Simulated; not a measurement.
## honeycomb BAs 4 layers, AA': gap against applied field, fitted and tested on a withheld row

System: honeycomb BAs 4 layers, AA', 4 As and 4 B in the cell. Cell as run: a = 3.370, b = 3.370, c = 29.915 Å, angles 90.0, 90.0, 120.0°, 8 atoms. From the study “4-layer honeycomb BAs (AA') in a perpendicular field”.

Method: plane-wave DFT, PBE-D3(BJ), built-in PAW (set soft_1); response to a field along the normal, atoms held; PAW set soft_1. The program's warnings: xc potential rough in thin density. Semilocal functionals give gaps that are too small, and excitons are not included. Spin-orbit coupling is left out.

The smaller of the gaps on the path and on the k-mesh, counted as 0 under 0.03 eV.

The table, with one value held back:

```
applied field (V/Å)  gap (eV)
               -0.1    0.6379
                  0    0.6540
                0.1         ?
                0.2    0.5780
                0.3    0.4881
```

**Question.** Choose a law, fit it, and give the withheld gap (applied field = 0.1 V/Å).

**Law.** A field shifts band edges to first order where they sit on different layers and to second order through mixing, so the gap is fitted as a parabola in the field. In symbols, E_g = c0 + c1 F + c2 F², with gap in eV.

**Fit.** Least squares on 4 rows gives c0 = 0.65356, c1 = -0.022267 and c2 = -1.76667.

```
applied field (V/Å)  computed      fit  computed − fit
               -0.1    0.6379  0.63812        -0.00022
                  0    0.6540  0.65356         0.00044
                0.2    0.5780  0.57844        -0.00044
                0.3    0.4881  0.48788         0.00022
```

The linear term is -0.0223 eV per V/Å and the quadratic one -1.77 eV per (V/Å)².

**Prediction.** At applied field = 0.1 V/Å the law predicts 0.63367 eV. The computed value is 0.6379 eV, 0.00423 above the prediction (0.7 % of it). The row lies between fitted rows, so this is an interpolation.

So the prediction fails: the law follows the fitted rows but not this one.

Measured cost of this study's runs, whether or not they are used above (PBE-D3(BJ), BAs, 8 atoms, k-mesh 18×18×1, cutoff 420 eV), all on 2 threads of Arm Neoverse V1, shared host:

| run | runs | wall time |
| --- | --- | --- |
| SCF, bands and DOS | 1 | 48 s |
| SCF and bands | 4 | 46 to 48 s each |

[Logs are printed without paths, hosts, clocks, repeated set-up lines and the standing remarks that a program may print on its own settings, such as how far it seeks lower states.]

[Hosts, paths, dates, database ids (printed as entryN), source tags and the programs' standing remarks are cut or masked in the printed files.]

[Maps of the electrostatic potential energy from the program leave out the sawtooth potential of an applied field or a dipole correction, so their vacuum need not be flat; planar profiles and work functions include it.]
